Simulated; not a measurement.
# What other settings do to the phonons of KF(001) slab, 2 layers

Which inputs matter for the phonons of KF(001) slab, 2 layers, and which break the run?

Method: DFT LDA, scalar-relativistic, plane waves, PAW.

### 1. Starting point

The cell holds 4 atoms: 2 F and 2 K. Cell: a = 3.582 Å, b = 3.582 Å, c = 29.150 Å, α = 90.0°, β = 90.0°, γ = 90.0°. Vacuum lies along c.

Coordinates:

```cif
data_structure
_symmetry_space_group_name_H-M 'P 1'
_symmetry_Int_Tables_number 1
_cell_length_a 3.5822
_cell_length_b 3.5822
_cell_length_c 29.1500
_cell_angle_alpha 90.000
_cell_angle_beta 90.000
_cell_angle_gamma 90.000
_cell_volume 374.06
loop_
_atom_site_label
_atom_site_type_symbol
_atom_site_fract_x
_atom_site_fract_y
_atom_site_fract_z
_atom_site_occupancy
F1 F 0.50000 0.50000 0.22628 1
F2 F 0.00000 0.00000 0.31145 1
K3 K 0.00000 0.00000 0.22422 1
K4 K 0.50000 0.50000 0.31352 1
```

### 2. Modes at Γ

The cell comes from relaxations at this level that are not shown. The zone centre comes first: it holds the modes that light can see, as far as symmetry allows. The response to a homogeneous field gives the Born charges and the dielectric tensor.

input.yaml reads:

```yaml
crystal:
  lattice:
    - [2.5330167965, 2.5330167965, 0.0]
    - [-2.5330167965, 2.5330167965, 0.0]
    - [0.0, 0.0, 29.1500029]
  atoms:
    - { symbol: F, position: [0.5, 0.5, 0.2262840572] }
    - { symbol: F, position: [0.0, 0.0, 0.3114517383] }
    - { symbol: K, position: [0.0, 0.0, 0.2242154458] }
    - { symbol: K, position: [0.5, 0.5, 0.3135203498] }
  periodic: [true, true, false]
kpoints:
  mp_grid: { grid: [8, 8, 1] }
hamiltonian:
  xc: lda
scf:
  occupations: { method: fixed }
output:
  eigenvalues: true
phonons:
  method: dfpt
  dielectric: true
```

Run with:

```
$ dft run input.yaml --threads 8 --pin off --max-ram 14336MiB --backend cpu --events-out ev --progress --plain --runs-dir out
```

Numbers of over 12 decimals in the logs are rounded to 6 here.

What it wrote:

```text
Warning: phonons.dielectric: true without phonons.rigid_motions: the static dielectric tensor ε⁰ will be withheld (ε∞, Z* and the rows of modes are given); for a crystal or a slab, whose only rigid motions are the translations, set phonons.rigid_motions: translations
Warning: crystal.symmetry: narrowed to the stabiliser of the run's FFT grids — unitary ops 16 → 8. A phonons.method: dfpt run fills in the rows of the dynamical matrix that it does not solve by its symmetry operations, which is exact only for operations that map its FFT grids onto themselves: filled in by any other, the frequencies could depend on the order in which like atoms are typed, or, by more than the grids' own error, on where the crystal sits among the grids' points. Excluded: 8 operations. The run can therefore solve more perturbations, solve them on more k-points, or both, and cost more. [rest of the remark cut]
Engine: dft, aarch64-unknown-linux-gnu
Pseudopotentials: kind: paw
Pseudopotential: F, paw, valence charge 7, recommended cutoff 420 eV (normal), F.paw
Pseudopotential: K, paw, valence charge 9, recommended cutoff 420 eV (normal), K.paw
Functional definition: SPW92
  exchange = slater_x
  correlation = pw_c
Crystal: 4 atoms, lattice volume = 374.063 Å³
Basis set: ecut = 420 eV, 7269 PW (Γ), exchange–correlation on 48×48×400 points (8 copies of the dense FFT grid, shifted against one another)
Bands: 20, of which v1, the nominal top of the filled ones, is band 16 counted from 1 (15 counted from 0)
Symmetry: 16 space group operations
k-points: 21 of 64 (irreducible under 2 space group operations, time reversal used)
Non-local potential: F, projectors of the file, l = 0: 2, l = 1: 2, l = 2: 1
Non-local potential: K, projectors of the file, l = 0: 3, l = 1: 2, l = 2: 2
PAW form: soft (Blöchl's): semilocal exchange-correlation on the pseudo side does not see the compensation charge
PAW frozen core: F, regenerated for the run's functional, and the local potential with it (the file was generated under x = pbe(κ = 0.804, μ = 0.219515), c = pbe(β = 0.066725))
PAW frozen core: K, regenerated for the run's functional, and the local potential with it (the file was generated under x = pbe(κ = 0.804, μ = 0.219515), c = pbe(β = 0.066725))
PAW one-centre angular grid: F, 110 points (default); XC on 64 Gauss nodes
PAW one-centre angular grid: K, 110 points (default); XC on 64 Gauss nodes
Initial density: superposition of atomic densities (neutral atoms: chi_scale 0, normalization atom), corrected by the library's trained network
Initial wavefunctions: pseudopotential atomic-orbital guess
Functional: x = slater, c = lda
SCF iter   1: F=—  HF=-4585.162417 eV  |F-HF|=—  |Δ(HF+E_count)|=         —  Δρ=6.77e-3  dr2=1.24e-1  ethr=1.77e-3  ⟨swp⟩=6.6  Hψ=2147  notcnv=0  defer=40
preconditioner: auto → Resta (q_TF=auto, 1.811 Å⁻¹)  ε∞=1.5  [insulator: Δε(μ)=5.086 eV  Ē_g=14.418 eV  n_scr=36 (ndim 8)  ℏωp=10.2 eV  f_vac=0.795  ε∞_Penn≈1.5  vacuum switching on, ρ_ref=1.5e-2 e/Å³]
SCF iter   2: F=—  HF=-4585.136829 eV  |F-HF|=—  |Δ(HF+E_count)|=   2.56e-2  Δρ=3.88e-3  dr2=2.79e-2  ethr=3.89e-4  ⟨swp⟩=2.4  Hψ=949  notcnv=0  defer=42
SCF iter   3: F=—  HF=-4585.129048 eV  |F-HF|=—  |Δ(HF+E_count)|=   7.78e-3  Δρ=9.79e-4  dr2=1.75e-3  ethr=8.72e-5  ⟨swp⟩=2.8  Hψ=843  notcnv=0  defer=42
SCF iter   4: F=—  HF=-4585.128653 eV  |F-HF|=—  |Δ(HF+E_count)|=   3.94e-4  Δρ=2.03e-4  dr2=6.29e-5  ethr=5.47e-6  ⟨swp⟩=4.7  Hψ=889  notcnv=0  defer=42
SCF iter   5: F=—  HF=-4585.128650 eV  |F-HF|=—  |Δ(HF+E_count)|=   3.09e-6  Δρ=1.78e-5  dr2=8.52e-7  ethr=1.97e-7  ⟨swp⟩=2.1  Hψ=766  notcnv=0  defer=42
SCF iter   6: F=—  HF=-4585.128611 eV  |F-HF|=—  |Δ(HF+E_count)|=   3.94e-5  Δρ=6.47e-6  dr2=8.76e-8  ethr=2.66e-9  ⟨swp⟩=3.3  Hψ=992  notcnv=0  defer=42
SCF iter   7: F=—  HF=-4585.128611 eV  |F-HF|=—  |Δ(HF+E_count)|=   5.03e-8  Δρ=2.09e-6  dr2=1.02e-8  ethr=2.74e-10  ⟨swp⟩=2.1  Hψ=702  notcnv=0  defer=42
SCF iter   8: F=—  HF=-4585.128611 eV  |F-HF|=—  |Δ(HF+E_count)|=   1.79e-9  Δρ=2.59e-7  dr2=1.53e-10  ethr=3.18e-11  ⟨swp⟩=2.8  Hψ=760  notcnv=0  defer=42
SCF iter   9: F=-4585.128611 eV  HF=-4585.128611 eV  |F-HF|=2.55e-11  |Δ(HF+E_count)|=  4.55e-11  Δρ=1.70e-8  dr2=7.99e-13  ethr=1.00e-12  ⟨swp⟩=17.7  Hψ=3799  notcnv=0
SCF 1 converged in 9 iterations: F = -4585.128611 eV  dr2 = 7.99e-13
  greatest PAW one-centre occupation: 0.985 electrons in one spin orbital (limit 2), on the K atom at site 3 (counted from 0), in its partial waves of l = 0
DFPT response loops at Γ: preconditioner auto → none (the input reference at scf.mixing.eps_inf says where Resta's filter doesn't serve); β = 0.50; Broyden in place of MSR1
SCF converged after 9 iterations
Free energy (F): -4585.128611 eV
Harris-Foulkes:  -4585.128611 eV  (|F-HF|=2.55e-11)
Internal energy: -4585.128611 eV  (E = F + TS)
E sigma→0 (E₀):  -4585.128611 eV
Fermi energy:    -6.338381 eV
--- Per-component energies (eV) ---
  E_band       = -494.809181
  E_kinetic    = 921.537857
  E_local      = -43641.416147  (includes V_loc(G=0)·N_el)
  E_nonlocal   = 182.326005
  E_hartree    = 21384.827371
  E_xc         = -424.269373
  E_vxc        = -532.048172  (∫ρ·V_xc dr)
  E_paw        = -1860.238411  (= ΣΔE_a)
  E_vpaw       = -194.867414  (= ΣTr[D̂ρ^β])
  E_aug_tail   = 0.004028  (compensation charges beyond the density's cutoff)
  E_ewald      = 18851.358554
  E_core_change = 0.741503  (= ΣΔE_core)
  E_smearing   = -0.000000  (= −TS)
  E_closure    = -0.000000  (closes the sum)
  Σ components = -4585.128611   (vs F -4585.128611, Δ=0.00e0)
--- Band table (eV; the first three rows and the last of 21) ---
  k-point 0: bands = [... 12 lower, -6.3682, -6.3682, -6.3384, -6.3384, -0.8617 (-0.8619°), -0.4954 (-0.4972°), 0.3774, 0.4964]
  k-point 1: bands = [... 12 lower, -6.4774, -6.4701, -6.4391, -6.4146, -0.6471 (-0.6473°), -0.3199 (-0.3216°), 0.5718, 0.6779]
  k-point 2: bands = [... 12 lower, -6.6841, -6.6102, -6.6084, -6.5950, -0.0540 (-0.0543°), 0.1948 (0.1935°), 1.1403, 1.2175]
  k-point 20: bands = [... 12 lower, -6.4628, -6.4628, -6.3688, -6.3688, 2.2032, 2.2032, 3.7923, 3.7923]
  ° read free of the cell's end (the report's vacuum.weakly_bound_levels)
--- Phonons (Γ-DFPT): 8 representative perturbations + reference, on 21 of 64 k-points (Σ response iterations 37) ---
  ASR residual: 1.100e-5 → 0.000e0 eV/Å²; symmetrization residual: 5.346e-6 eV/Å²
  The last average, over the group as it would stand without the narrowing to the FFT grids, took up to 6.350e-7 eV/Å² of the zone centre's force constants
  ASR residual per site (eV/Å²): 8.26e-6 8.20e-6 1.05e-5 1.10e-5
  Γ frequencies (cm⁻¹): 0.00 0.00 0.00 69.31 69.31 161.80 191.63 236.83 236.83 239.74 239.74 284.29
  ε∞ (high-frequency dielectric tensor):
        1.207949    -0.000000     0.000000
        0.000000     1.207949     0.000000
        0.000000     0.000000     1.101155
  α∞ (the layer's polarisability for a field applied outside it; Å, Gaussian; ε∞ is over the cell's 29.150 Å):
        0.482377    -0.000000     0.000000
        0.000000     0.482377     0.000000
        0.000000     0.000000     0.234647
  ε⁰ (static dielectric tensor): not given — the deck does not say what the cell's rigid motions are, and on a molecule in a box or a wire the rigid rotations would enter the sum over the modes at Γ. For a crystal or a slab, whose only rigid motions are the translations, set phonons.rigid_motions: translations.
  Born effective charges Z* (e; rows j = field, columns β = displacement):
    site 0:
        -1.19634    0.00000    0.00000
         0.00000   -1.19634    0.00000
         0.00000    0.00000   -0.51908
    site 1:
        -1.19634    0.00000    0.00000
         0.00000   -1.19634    0.00000
         0.00000    0.00000   -0.51908
    site 2:
         1.19634    0.00000    0.00000
        -0.00000    1.19634    0.00000
         0.00000    0.00000    0.51908
    site 3:
         1.19634    0.00000    0.00000
        -0.00000    1.19634    0.00000
         0.00000   -0.00000    0.51908
  Z* charge neutrality: 3.088e-5 e pre-enforcement
  k-mesh period / interband length: 28.7 Å / 0.84 Å = 34.19 at k = (0.0000, 0.0000, 0.0000), direct gap 5.477 eV — 14 or more, which is no proof of convergence; an axis of the mesh has one division: compare the results on two meshes, or along an axis of vacuum in a longer cell
  optical modes at Γ without the LO–TO term, one row a degenerate level:
      ω (cm⁻¹)  modes    IR ((D/Å)²/amu)
         69.31      2             0.0000
        161.80      1             0.0000
        191.63      1             0.0000
        236.83      2            10.3303
        239.74      2             0.0000
        284.29      1             0.9724
```

It took 32 s on 8 threads of Arm Neoverse V1, shared host; peak memory 1.2 GiB; 3.5 min of CPU time.

This step gave:

- gap on the k-mesh: 5.477 eV
- sum-rule residual before enforcement: 1.10e-5 eV/Å²
- miss of the charge sum rule: 3.09e-5 e
- point group: 4/mmm
- area per atom: 3.208 Å²
- highest optical mode at the zone centre (no LO-TO term): 284.3 cm⁻¹
- lowest optical zone-centre mode: 69.31 cm⁻¹
- largest Born charge (third of the trace): -0.9706 e

Without the LO-TO term. Patterns of degenerate modes are one choice out of their space. The modes at Γ (shares of kinetic energy by element, %):

| mode | frequency (cm⁻¹) | symmetry | F % | K % |
| --- | --- | --- | --- | --- |
| 1 | 0.0 | acoustic | 33 | 67 |
| 2 | 0.0 | acoustic | 33 | 67 |
| 3 | 0.0 | acoustic | 33 | 67 |
| 4 | 69.3 | Eg | 33 | 67 |
| 5 | 69.3 | Eg | 33 | 67 |
| 6 | 161.8 | A1g | 0 | 100 |
| 7 | 191.6 | A1g | 100 | 0 |
| 8 | 236.8 | Eu | 67 | 33 |
| 9 | 236.8 | Eu | 67 | 33 |
| 10 | 239.7 | Eg | 67 | 33 |
| 11 | 239.7 | Eg | 67 | 33 |
| 12 | 284.3 | A2u | 67 | 33 |

Displacements in mode 4 (69.3 cm⁻¹), the largest set to 1:
```
F1   0.00 -1.00  0.00
F2   0.00  1.00  0.00
K3   0.00 -1.00  0.00
K4   0.00  1.00  0.00
```

Displacements in mode 7 (191.6 cm⁻¹), the largest set to 1:
```
F1   0.00  0.00  1.00
F2   0.00  0.00 -1.00
K3   0.00  0.00  0.00
K4   0.00  0.00  0.00
```

Before it was imposed, the acoustic sum rule was missed by 1.1e-5 eV/Å² and the charge sum rule by 3.1e-5 e. Small misses are needed for a sound result but don't prove that mesh and cutoff are converged. The lowest optical mode is real, 69.3 cm⁻¹.

### 3. Phonons on a q mesh

Stability and thermal properties need the whole zone. Linear response on a 4×4×1 q mesh gives force constants as far as a supercell of that size would, and the tensors from the zone-centre run are typed in so that the long-range dipole term is interpolated apart.

input.yaml, the sections that differ from step 2:

```yaml
phonons:
  method: dfpt
  qmesh: [4, 4, 1]
  temperatures: { t_max: 1000, t_step: 50 }
  qpath:
    path: [[0.0, 0.0, 0.0], [0.0, 0.5, 0.0], [0.5, 0.5, 0.0], [0.0, 0.0, 0.0]]
    npoints: 10
  isolated: true
  non_analytic_term:
    high_frequency_dielectric_tensor: [[1.2079, 0.0, 0.0], [0.0, 1.2079, 0.0], [0.0, 0.0, 1.1012]]
    born_effective_charges:
      - { species: F, tensor: [[-1.1963, 0.0, 0.0], [0.0, -1.1963, 0.0], [0.0, 0.0, -0.5191]] }
      - { species: F, tensor: [[-1.1963, 0.0, 0.0], [0.0, -1.1963, 0.0], [0.0, 0.0, -0.5191]] }
      - { species: K, tensor: [[1.1963, 0.0, 0.0], [0.0, 1.1963, 0.0], [0.0, 0.0, 0.5191]] }
      - { species: K, tensor: [[1.1963, 0.0, 0.0], [0.0, 1.1963, 0.0], [0.0, 0.0, 0.5191]] }
    source: "zone-centre run at this cell"
# crystal, kpoints, hamiltonian, scf, output: as in step 2
```

What it wrote:

```text
Warning: phonons: the dynamical matrix that this run interpolates holds no multipole term above the dipole-dipole one, and a site of this crystal is no centre of inversion, so its interpolated transverse optical and acoustic branches and sound speeds can stay off near Gamma, and the density of states and the thermodynamics with them. What a run solves at a wave vector of phonons.qpoints, Gamma apart, where the deck admits one, is free of this, and under fd what a larger phonons.supercell samples
[...]
Crystal: 4 atoms, lattice volume = 374.063 Å³
Basis set: ecut = 420 eV, 7269 PW (Γ), exchange–correlation on 48×48×400 points (8 copies of the dense FFT grid, shifted against one another)
Bands: 20, of which v1, the nominal top of the filled ones, is band 16 counted from 1 (15 counted from 0)
Symmetry: 16 space group operations
k-points: 15 of 64 (irreducible under 8 space group operations)
[...]
SCF iter   1: F=—  HF=-4585.162382 eV  |F-HF|=—  |Δ(HF+E_count)|=         —  Δρ=6.75e-3  dr2=1.24e-1  ethr=1.77e-3  ⟨swp⟩=6.7  Hψ=1575  notcnv=0  defer=27
[...]
SCF iter   9: F=-4585.128611 eV  HF=-4585.128611 eV  |F-HF|=1.82e-11  |Δ(HF+E_count)|=  5.46e-11  Δρ=1.80e-8  dr2=7.87e-13  ethr=1.00e-12  ⟨swp⟩=17.8  Hψ=2681  notcnv=0
SCF 1 converged in 9 iterations: F = -4585.128611 eV  dr2 = 7.87e-13
[...]
NSCF: frozen V_eff on 15 k-points
[...]
DFPT response loops at q = (0, 0, 0) (fractional): preconditioner auto → none (the input reference at scf.mixing.eps_inf says where Resta's filter doesn't serve); β = 0.50; Broyden in place of MSR1
[...]
SCF converged after 9 iterations
Free energy (F): -4585.128611 eV
[...]
Internal energy: -4585.128611 eV  (E = F + TS)
E sigma→0 (E₀):  -4585.128611 eV
Fermi energy:    -6.338381 eV
[...]
--- Band table (eV; the first three rows and the last of 15) ---
  k-point 0: bands = [... 12 lower, -6.3682, -6.3682, -6.3384, -6.3384, -0.8617 (-0.8619°), -0.4954 (-0.4972°), 0.3774, 0.4964]
  k-point 1: bands = [... 12 lower, -6.4774, -6.4701, -6.4391, -6.4146, -0.6471 (-0.6473°), -0.3199 (-0.3216°), 0.5718, 0.6779]
  k-point 2: bands = [... 12 lower, -6.6841, -6.6102, -6.6084, -6.5950, -0.0540 (-0.0543°), 0.1948 (0.1935°), 1.1403, 1.2175]
  k-point 14: bands = [... 12 lower, -6.4628, -6.4628, -6.3688, -6.3688, 2.2032, 2.2032, 3.7923, 3.7923]
  ° read free of the cell's end (the report's vacuum.weakly_bound_levels)
--- Phonons (Γ-DFPT): 8 representative perturbations + reference (Σ response iterations 38) ---
  ASR residual: 1.043e-5 → 0.000e0 eV/Å²; symmetrization residual: 1.632e-6 eV/Å²
[...]
ASR residual per site (eV/Å²): 8.42e-6 7.72e-6 1.04e-5 9.89e-6
[...]
--- Phonons (arbitrary-q DFPT): 6 irreducible q on the 4×4×1 mesh ---
  q = [0.0000, 0.0000, 0.0000] (star 1, of the zone-centre solve; hermiticity 8.63e-7, symmetrization 5.64e-13, taken by the last average 2.43e-7): -0.00 -0.00 0.00 69.31 69.31 161.80 191.63 236.83 236.83 239.74 239.74 284.29
  q = [0.0000, 0.2500, 0.0000] (star 4, 8 solved perturbations in 416 linear systems a pass and spin channel, the states on 64 of 64 k-point pairs; hermiticity 8.20e-7, symmetrization 1.87e-10, taken by the last average 2.24e-7): 36.23 88.30 107.21 116.13 142.98 150.38 183.21 195.24 227.68 229.11 282.86 318.73
[...]
q = [0.2500, 0.2500, 0.0000] (star 4, 12 solved perturbations on 36 of 64 k-point pairs; hermiticity 7.68e-7, symmetrization 2.56e-10, taken by the last average 1.88e-7): 45.90 76.91 115.68 120.96 160.41 172.57 183.43 192.52 242.21 245.87 256.80 280.48
[...]
sum rule: each row above includes the acoustic sum rule's correction from the zone centre's row sums; it moved no ω² by more than (0.35 cm⁻¹)²
  mesh force constants: q→R imaginary residual 1.26e-18; ASR residual 1.043e-5 → 0.000e0 eV/Å²; symmetrization residual 8.882e-16 eV/Å²
  interpolated dispersion: 31 rows × 12 modes
  density of states and harmonic sums: on the 20×20×1 q-mesh, interpolated from the force constants of a 4×4×1 supercell (with the dipole–dipole term of supplied tensors)
  largest difference from the sums on the solved wave vectors: F 5.75e-2 eV, S 7.30e-5 and C_V 1.55e-5 eV/K
  zero-point energy: 0.129590 eV/cell   skipped modes (ω ≤ 0): 3   left out of the sums: 6.25e-4 of the cell's modes: C_V's classical limit lies that fraction below 3 k_B per atom; for a crystal, a wire or a layer, F and S can be off by more, and a phonons.interpolated_qmesh denser along its periods is the remedy for the sampling
```

The job ended after 3.8 min (8 threads; peak memory 1.7 GiB; 27 min of CPU time).

This step gave:

| Quantity | Value |
| --- | --- |
| sum-rule residual before enforcement | 1.04e-5 eV/Å² |
| lowest frequency on the path | 0 cm⁻¹ |
| highest frequency on the path or at a solved wavevector | 319.3 cm⁻¹ |
| lowest mode on the q mesh (acoustic modes at Γ apart) | 36.23 cm⁻¹ |

(Continued in part 2 of 2.)

[Logs are printed without paths, hosts, clocks, repeated set-up lines and the standing remarks that a program may print on its own settings, such as how far it seeks lower states.]

[Hosts, paths, dates, database ids (printed as entryN), source tags and the programs' standing remarks are cut or masked in the printed files.]
